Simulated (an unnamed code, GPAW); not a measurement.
# Work function of S/Mo(110) at several levels, part 2 of 3

How far do functional and basis move the work function of S/Mo(110)?

GPAW 26.7.0 and the unnamed code; unnamed-code plane waves; slab in vacuum with a dipole correction, relaxation; PAW set soft_1 (the session's first sound run).

So far, upper work function (eV): step 2 (relaxation) 4.47.

### Step 3. Plane waves, PBE

With the geometry fixed, the planar mean of the potential gives the vacuum level on each side.

This step: GPAW, PAW setups; slab in vacuum (GPAW 26.7.0).

File run.py:

```python
import json
import numpy as np
from ase import Atoms
from gpaw import GPAW, PW

slab = Atoms(
    ['Mo', 'Mo', 'Mo', 'Mo', 'S'],
    positions=[
        [0.00000, 0.00000, 9.00000],
        [2.22739, 0.00000, 11.22739],
        [0.00000, 0.00000, 13.45366],
        [2.22739, 0.00000, 15.73357],
        [0.00000, 0.00000, 17.57798]],
    cell=[[2.22739, -1.575, 0.0], [2.22739, 1.575, 0.0], [0.0, 0.0, 26.89915]],
    pbc=[True, True, False])

slab.calc = GPAW(mode=PW(400), xc='PBE', kpts={'size': (12, 12, 1), 'gamma': True},
                 occupations={'name': 'fermi-dirac', 'width': 0.1}, nbands='160%',
                 convergence={'density': 1e-05}, maxiter=200,
                 poissonsolver={'dipolelayer': 'xy'},
                 symmetry={'tolerance': 1e-3}, txt='slab.txt')
result = {}
energy = slab.get_potential_energy()
fermi = slab.calc.get_fermi_level()
v = slab.calc.get_electrostatic_potential().mean((0, 1)) - fermi
n = slab.calc.get_pseudo_density().mean((0, 1))
L = slab.cell[2, 2]
z = np.arange(len(v)) * L / len(v)
low, high = slab.positions[:, 2].min(), slab.positions[:, 2].max()
below, above = np.interp([low - 6.8, high + 6.8], z, v)
slopes = [np.interp(x, z, np.gradient(v, z)) for x in (low - 6.8, high + 6.8)]
eps = np.array([[slab.calc.get_eigenvalues(k, s) for k in range(len(slab.calc.get_ibz_k_points()))]
                for s in range(slab.calc.get_number_of_spins())]) - fermi
top, bottom = eps[eps < 0].max(), eps[eps > 0].min()
dipole = slab.get_dipole_moment()[2]
print(f'energy {energy:.4f} eV, Fermi level {fermi:.4f} eV, dipole {dipole:.5f} e A')
print(f'potential 6.8 A off the faces, from the Fermi level: lower {below:.4f} eV, upper {above:.4f} eV')
print(f'slope of the potential there: lower {slopes[0]:.5f}, upper {slopes[1]:.5f} eV/A')
print(f'nearest levels on the mesh: {top:.4f} and {bottom:.4f} eV')
print('magnetic moment', round(slab.get_magnetic_moment(), 3))
result.update(energy=energy, fermi=fermi, dipole=dipole, below=below, above=above, slopes=slopes, edges=[top, bottom],
              z=z.tolist(), v=v.tolist(), n=n.tolist(), positions=slab.positions.tolist(),
              forces=slab.get_forces(apply_constraint=False).tolist(), moments=slab.get_magnetic_moments().tolist())
json.dump(result, open('result.json', 'w'))
```

The run is started by

```console
> OMP_NUM_THREADS=1 OPENBLAS_NUM_THREADS=1 python run.py
```

Numbers of over 12 decimals in the logs are rounded to 6 here.

What it wrote:

```text
energy -47.4115 eV, Fermi level 2.6381 eV, dipole 0.00530 e A
potential 6.8 A off the faces, from the Fermi level: lower 4.6172 eV, upper 4.4811 eV
slope of the potential there: lower -0.00009, upper 0.00005 eV/A
nearest levels on the mesh: -0.0078 and 0.0089 eV
magnetic moment 0.0
```

This step gave:

```
dipole along the normal                    : 0.005297 e·Å
levels nearest the Fermi level on the mesh : -0.007750, 0.008934 eV from the Fermi level
upper work function                        : 4.481 eV
lower work function                        : 4.617 eV
```

Table of electrostatic potential energy of an electron (without an applied field's), less the Fermi level, planar mean by z:

```tsv
z (Å)	electrostatic potential energy of an electron (without an applied field's), less the Fermi level, planar mean (eV)
0.0	4.55
0.5	4.62
1.0	4.62
1.5	4.62
2.0	4.62
2.5	4.62
3.0	4.62
3.5	4.62
4.0	4.62
4.5	4.62
5.0	4.61
5.5	4.60
6.0	4.57
6.5	4.45
7.0	4.06
7.5	2.80
8.0	-1.18
8.5	-13.5
9.0	-27.9
9.5	-13.6
10.0	-2.42
10.5	-6.74
11.0	-24.4
11.5	-22.8
12.0	-5.78
12.5	-2.98
13.0	-15.7
13.5	-28.1
14.0	-12.2
14.5	-2.10
15.0	-6.69
15.5	-24.4
16.0	-23.6
16.5	-7.42
17.0	-7.44
17.5	-24.5
18.0	-10.7
18.5	1.09
19.0	3.79
19.5	4.34
20.0	4.45
20.5	4.47
21.0	4.48
21.5	4.48
22.0	4.48
22.5	4.48
23.0	4.48
23.5	4.48
24.0	4.48
24.5	4.48
25.0	4.48
25.5	4.48
26.0	4.48
26.5	4.48
```

The pseudo valence density, planar mean oscillates, so the rows of the table below give means over windows of 1 Å about each position, cut where the curve ends. Its maxima inside the range that stand out by 2 % of the span (Å: e/Å³): 9.0: 1.99, 11.2: 1.98, 13.6: 1.89, 15.7: 2.00, 17.2: 0.565, 17.9: 0.512. Its minima: 10.1: 0.321, 12.3: 0.324, 14.6: 0.302, 16.6: 0.437, 17.6: 0.459.

Table of pseudo valence density, planar mean by z; means over each step:

```tsv
z (Å)	pseudo valence density, planar mean (e/Å³)
5	2.0e-4
6	0.00213
7	0.0217
8	0.268
9	1.42
10	0.431
11	1.30
12	0.597
13	1.03
14	0.881
15	0.615
16	1.29
17	0.498
18	0.410
19	0.0589
20	0.00253
21	1.1e-4
```

Force by atom:

```tsv
atom	x (eV/Å)	y (eV/Å)	z (eV/Å)	size
Mo1	0.000	0.000	0.635	0.635
Mo2	0.000	0.000	-0.635	0.635
Mo3	0.000	0.000	0.017	0.017
Mo4	0.000	0.000	-0.018	0.018
S5	0.000	0.000	-0.001	0.001
```

The potential is flat to 9.2e-5 eV/Å where it is read, so the vacuum is wide enough. The geometry is the other program's minimum; here the largest force on a free atom is 0.018 eV/Å.

### Step 4. Self-consistent run: xc = "revPBE"

The same geometry under revPBE, to see how far the functional moves the levels against the vacuum.

Edit run.py of step 3 so:

```diff
@@ -16,3 +16,3 @@
 
-slab.calc = GPAW(mode=PW(400), xc='PBE', kpts={'size': (12, 12, 1), 'gamma': True},
+slab.calc = GPAW(mode=PW(400), xc='revPBE', kpts={'size': (12, 12, 1), 'gamma': True},
                  occupations={'name': 'fermi-dirac', 'width': 0.1}, nbands='160%',
```

What it wrote:

```text
energy -45.3453 eV, Fermi level 2.7258 eV, dipole 0.00424 e A
potential 6.8 A off the faces, from the Fermi level: lower 4.4891 eV, upper 4.3803 eV
slope of the potential there: lower -0.00009, upper 0.00006 eV/A
nearest levels on the mesh: -0.0097 and 0.0117 eV
magnetic moment 0.0
```

Numbers from this step:

```
dipole along the normal                    : 0.004236 e·Å
levels nearest the Fermi level on the mesh : -0.009723, 0.01173 eV from the Fermi level
upper work function                        : 4.380 eV
lower work function                        : 4.489 eV
```

The electrostatic potential energy of an electron (without an applied field's), less the Fermi level, planar mean oscillates, so the rows of the table below give means over windows of 2.26 Å about each position, cut where the curve ends. Its maxima inside the range that stand out by 2 % of the span (Å: eV): 10.1: -2.11, 12.4: -2.29, 14.6: -1.92, 16.8: -5.01. Its minima: 9.0: -28.0, 11.2: -28.6, 13.4: -28.6, 15.7: -28.9, 17.5: -25.4.

The electrostatic potential energy of an electron (without an applied field's), less the Fermi level, planar mean by z; means over each step:

```tsv
z (Å)	electrostatic potential energy of an electron (without an applied field's), less the Fermi level, planar mean (eV)
1.13	4.48
3.39	4.49
5.65	4.43
7.91	-5.45
10.17	-13.7
12.43	-13.8
14.69	-13.2
16.95	-15.0
19.21	2.63
21.47	4.38
23.73	4.38
25.99	4.38
```

The pseudo valence density, planar mean oscillates, so the rows of the table below give means over windows of 1 Å about each position, cut where the curve ends. Its maxima inside the range that stand out by 2 % of the span (Å: e/Å³): 9.0: 1.99, 11.2: 1.98, 13.6: 1.89, 15.7: 2.00, 17.2: 0.565, 17.9: 0.512. Its minima: 10.1: 0.321, 12.3: 0.324, 14.6: 0.302, 16.6: 0.437, 17.6: 0.458.

Table of pseudo valence density, planar mean by z; means over each step:

```tsv
z (Å)	pseudo valence density, planar mean (e/Å³)
5	2.0e-4
6	0.00207
7	0.0215
8	0.268
9	1.42
10	0.431
11	1.31
12	0.597
13	1.03
14	0.881
15	0.615
16	1.29
17	0.498
18	0.411
19	0.0587
20	0.00247
21	1.1e-4
```

Force by atom:

```tsv
atom	x (eV/Å)	y (eV/Å)	z (eV/Å)	size
Mo1	0.000	0.000	0.515	0.515
Mo2	0.000	0.000	-0.637	0.637
Mo3	0.000	0.000	0.024	0.024
Mo4	0.000	0.000	-0.021	0.021
S5	0.000	0.000	0.119	0.119
```

The upper face's work function is 4.380 eV, against 4.481 eV in the first plane-wave PBE run at this geometry.

### Step 5. Self-consistent run: xc = "RPBE"

The same geometry under RPBE, to see how far the functional moves the levels against the vacuum.

Edit run.py of step 4 so:

```diff
@@ -16,3 +16,3 @@
 
-slab.calc = GPAW(mode=PW(400), xc='revPBE', kpts={'size': (12, 12, 1), 'gamma': True},
+slab.calc = GPAW(mode=PW(400), xc='RPBE', kpts={'size': (12, 12, 1), 'gamma': True},
                  occupations={'name': 'fermi-dirac', 'width': 0.1}, nbands='160%',
```

What it wrote:

```text
energy -44.8323 eV, Fermi level 2.7412 eV, dipole 0.00343 e A
potential 6.8 A off the faces, from the Fermi level: lower 4.4680 eV, upper 4.3800 eV
slope of the potential there: lower -0.00010, upper 0.00006 eV/A
nearest levels on the mesh: -0.0105 and 0.0115 eV
magnetic moment 0.0
```

This step gave:

```
dipole along the normal                    : 0.003430 e·Å
levels nearest the Fermi level on the mesh : -0.01054, 0.01148 eV from the Fermi level
lower work function                        : 4.468 eV
```

The electrostatic potential energy of an electron (without an applied field's), less the Fermi level, planar mean oscillates, so the rows of the table below give means over windows of 2.26 Å about each position, cut where the curve ends. Its maxima inside the range that stand out by 2 % of the span (Å: eV): 10.1: -2.14, 12.4: -2.31, 14.6: -1.95, 16.8: -5.03. Its minima: 9.0: -28.1, 11.2: -28.6, 13.4: -28.6, 15.7: -28.9, 17.5: -25.4.

The electrostatic potential energy of an electron (without an applied field's), less the Fermi level, planar mean by z; means over each step:

```tsv
z (Å)	electrostatic potential energy of an electron (without an applied field's), less the Fermi level, planar mean (eV)
1.13	4.46
3.39	4.47
5.65	4.40
7.91	-5.48
10.17	-13.7
12.43	-13.8
14.69	-13.3
16.95	-15.0
19.21	2.62
21.47	4.38
23.73	4.38
25.99	4.38
```

The upper face's work function is 4.380 eV, against 4.481 eV in the first plane-wave PBE run at this geometry.

### Step 6. Self-consistent run: xc = "vdW-DF2"

The same geometry under vdW-DF2, to see how far the functional moves the levels against the vacuum (the van der Waals functionals take revPBE setups).

Edit run.py of step 5 so:

```diff
@@ -16,3 +16,3 @@
 
-slab.calc = GPAW(mode=PW(400), xc='RPBE', kpts={'size': (12, 12, 1), 'gamma': True},
+slab.calc = GPAW(mode=PW(400), xc='vdW-DF2', kpts={'size': (12, 12, 1), 'gamma': True},
                  occupations={'name': 'fermi-dirac', 'width': 0.1}, nbands='160%',
```

What it wrote:

```text
energy -401.0667 eV, Fermi level 2.5117 eV, dipole 0.00134 e A
potential 6.8 A off the faces, from the Fermi level: lower 4.8948 eV, upper 4.8606 eV
slope of the potential there: lower -0.00012, upper 0.00006 eV/A
nearest levels on the mesh: -0.0112 and 0.0008 eV
magnetic moment 0.0
```

This step gave:

```
dipole along the normal                    : 0.001342 e·Å
levels nearest the Fermi level on the mesh : -0.01120, 8.37e-4 eV from the Fermi level
upper work function                        : 4.861 eV
lower work function                        : 4.895 eV
```

The upper face's work function is 4.861 eV, against 4.481 eV in the first plane-wave PBE run at this geometry.

### Step 7. Real-space grid: mode = "fd"

A real-space grid is a second complete basis, so it checks the plane-wave result.

Edit run.py of step 6 so:

```diff
@@ -3,3 +3,3 @@
 from ase import Atoms
-from gpaw import GPAW, PW
+from gpaw import GPAW
 
@@ -16,3 +16,3 @@
 
-slab.calc = GPAW(mode=PW(400), xc='vdW-DF2', kpts={'size': (12, 12, 1), 'gamma': True},
+slab.calc = GPAW(mode='fd', h=0.18, xc='PBE', kpts={'size': (12, 12, 1), 'gamma': True},
                  occupations={'name': 'fermi-dirac', 'width': 0.1}, nbands='160%',
```

What it wrote:

```text
energy -47.5493 eV, Fermi level -4.5475 eV, dipole 0.00533 e A
potential 6.8 A off the faces, from the Fermi level: lower 4.6163 eV, upper 4.4788 eV
slope of the potential there: lower -0.00001, upper 0.00000 eV/A
nearest levels on the mesh: -0.0080 and 0.0091 eV
magnetic moment 0.0
```

Numbers from this step:

```
dipole along the normal                    : 0.005328 e·Å
levels nearest the Fermi level on the mesh : -0.007961, 0.009115 eV from the Fermi level
upper work function                        : 4.479 eV
lower work function                        : 4.616 eV
```

The electrostatic potential energy of an electron (without an applied field's), less the Fermi level, planar mean oscillates, so the rows of the table below give means over windows of 2.27 Å about each position, cut where the curve ends. Its maxima inside the range that stand out by 2 % of the span (Å: eV): 10.1: -2.07, 12.4: -2.21, 14.6: -1.86, 16.7: -4.94. Its minima: 9.0: -28.1, 11.3: -28.5, 13.4: -28.5, 15.7: -28.9, 17.5: -25.3.

The electrostatic potential energy of an electron (without an applied field's), less the Fermi level, planar mean by z; means over each step:

z (Å), electrostatic potential energy of an electron (without an applied field's), less the Fermi level, planar mean (eV) and a bar from the least value:
```
     1.14        4.6 ##############################
     3.41        4.6 ##############################
     5.68        4.6 ##############################
     7.95       -5.9 #############
    10.22      -13.7 #
    12.49      -13.8 #
    14.76      -13.3 ##
    17.03      -14.2 
    19.30        3.1 ############################
    21.57        4.5 ##############################
    23.84        4.5 ##############################
    26.11        4.5 ##############################
```

The upper face's work function is 4.479 eV, against 4.481 eV in the first plane-wave PBE run at this geometry.

### Step 8. The ladder

Results by setting:

```tsv
no.	run	upper work function (eV)	lower work function (eV)
1	pw	4.481	4.617
2	revPBE	4.380	4.489
3	RPBE	4.380	4.468
4	vdW DF2	4.861	4.895
5	fd	4.479	4.616
```

### Step 9. Atomic orbitals

Atom-centred orbitals end a few angstrom from the surface, which tests how much the density's tail matters.

Edit run.py of step 7 so:

```diff
@@ -16,4 +16,4 @@
 
-slab.calc = GPAW(mode='fd', h=0.18, xc='PBE', kpts={'size': (12, 12, 1), 'gamma': True},
-                 occupations={'name': 'fermi-dirac', 'width': 0.1}, nbands='160%',
+slab.calc = GPAW(mode='lcao', basis='dzp', h=0.18, xc='PBE', kpts={'size': (12, 12, 1), 'gamma': True},
+                 occupations={'name': 'fermi-dirac', 'width': 0.1}, nbands='120%',
                  convergence={'density': 1e-05}, maxiter=200,
```

What it wrote:

```text

```

The run was cut off at its time limit.

### Step 10. A second plane-wave code

A second program with its own datasets checks the number independently.

This step: unnamed-code plane waves; slab in vacuum with a dipole correction; PAW set soft_1 (unnamed code).

File input.yaml:

```yaml
crystal:
  lattice:
    - [2.2273863607, -1.575, 0.0]
    - [2.2273863607, 1.575, 0.0]
    - [0.0, 0.0, 26.8991514706]
  atoms:
    - { symbol: Mo, position: [0.0, 0.0, 0.3345830447] }
    - { symbol: Mo, position: [0.5, 0.5, 0.4173881237] }
    - { symbol: Mo, position: [0.0, 0.0, 0.5001519838] }
    - { symbol: Mo, position: [0.5, 0.5, 0.5849093938] }
    - { symbol: S, position: [0.0, 0.0, 0.6534770403] }
kpoints:
  mp_grid: { grid: [12, 12, 1] }
hamiltonian:
  xc: pbe
  pseudopotentials: { kind: paw, paw: { folder: soft_1 } }
scf:
  occupations: { method: fermi_dirac, width: 0.1 }
efield:
  axis: 3
  dipole_correction: true
  ramp_width: 0.05
output:
  forces: true
  write_potential: true
  write_density: true
  volumetric_format: npy
```

The run is started by

```console
> dft run input.yaml --threads 4 --pin off --max-ram 8192MiB --backend cpu --events-out ev --progress --plain --runs-dir out
```

What it wrote:

```text
[...]
Crystal: 5 atoms, lattice volume = 188.732 Å³
Basis set: ecut = 420 eV, 3751 PW (Γ), exchange–correlation on 40×40×360 points (8 copies of the dense FFT grid, shifted against one another)
Bands: 38, of which v1, the nominal top of the filled ones, is band 31 counted from 1 (30 counted from 0)
Symmetry: 4 space group operations
[...]
k-points: 43 of 144
[...]
SCF iter   1: F=—  HF=-20727.816117 eV  |F-HF|=—  |Δ(HF+E_count)|=         —  Δρ=6.20e-2  dr2=1.89e1  ethr=3.10e-3  p=0.000 e·Å  D=8.63e-8 V/Å  ΔV_dip=-0.00 eV  dr2_dipole=1.72e-1  V_vac-E_F(+/−)=6.03/6.03 eV  ⟨swp⟩=8.8  Hψ=8502  notcnv=0
[...]
SCF iter  10: F=-20724.716947 eV  HF=-20724.716947 eV  |F-HF|=3.55e-8  |Δ(HF+E_count)|=   6.15e-8  Δρ=3.70e-6  dr2=5.25e-8  ethr=1.61e-10  p=0.006 e·Å  D=5.71e-3 V/Å  ΔV_dip=-0.15 eV  dr2_dipole=1.62e-9  V_vac-E_F(+/−)=4.47/4.62 eV  ⟨swp⟩=15.1  Hψ=15734  notcnv=0
SCF 1 converged in 10 iterations: F = -20724.716947 eV  dr2 = 5.25e-8
[...]
SCF converged after 10 iterations
Free energy (F): -20724.716947 eV
[...]
Internal energy: -20724.590971 eV  (E = F + TS)
E sigma→0 (E₀):  -20724.653959 eV
Entropy (-TS):   -0.125976 eV (-25.195 meV/atom)
Fermi energy:    5.215208 eV
Dipole field:    D = 0.005767 V/Å  (p = 0.006015 e·Å, saw-weighted, corrected)
Work function:   Φ+ = 4.4692 eV   Φ− = 4.6244 eV
[...]
--- Forces (eV/Å), atoms counted from 1 ---
  atom   1  Mo     0.00000000     0.00000000     0.63353625
  atom   2  Mo     0.00000000     0.00000000    -0.63933006
  atom   3  Mo     0.00000000     0.00000000     0.00601635
  atom   4  Mo     0.00000000     0.00000000     0.00531192
  atom   5  S      0.00000000     0.00000000    -0.00556886
  max |Σ_I F_I| component: 3.44e-5 eV/Å
--- Band table (eV; the first three rows and the last of 43) ---
  k-point 0: bands = [... 27 lower, 3.6008, 3.8131, 4.3630, 4.6493, 5.7324, 6.0674, 6.3761, 6.4667, ... 3 higher]
  k-point 1: bands = [... 27 lower, 3.5879, 3.8996, 4.1382, 4.8337, 5.4430, 5.6818, 6.1776, 6.3884, ... 3 higher]
  k-point 2: bands = [... 27 lower, 3.3429, 3.5991, 4.3908, 4.6938, 5.2225, 5.5775, 5.8196, 6.1999, ... 3 higher]
  k-point 42: bands = [... 27 lower, 4.2038, 4.2983, 5.1845, 5.8158, 6.2371, 6.2602, 6.7239, 7.8121, ... 3 higher]
```

It took 8.7 s on 4 threads; peak memory 0.66 GiB; 34 s of CPU time.

Reading the cycles: dr2 is the Hartree energy of the density residual (eV), the measure of convergence; HF is the Harris–Foulkes estimate of the energy, which meets the free energy F at convergence.

Numbers from this step:

| Item | Value |
| --- | --- |
| upper work function | 4.469 eV |
| lower work function | 4.624 eV |
| dipole along the normal | 0.006015 e·Å |
| dipole field | 0.005767 V/Å |
| vacuum level above | 9.684 eV |
| vacuum level below | 9.840 eV |

[end of part 2 of 3]

[Logs are printed without paths, hosts, clocks, repeated set-up lines and the standing remarks that a program may print on its own settings, such as how far it seeks lower states.]

[Hosts, paths, dates, database ids (printed as entryN), source tags and the programs' standing remarks are cut or masked in the printed files.]
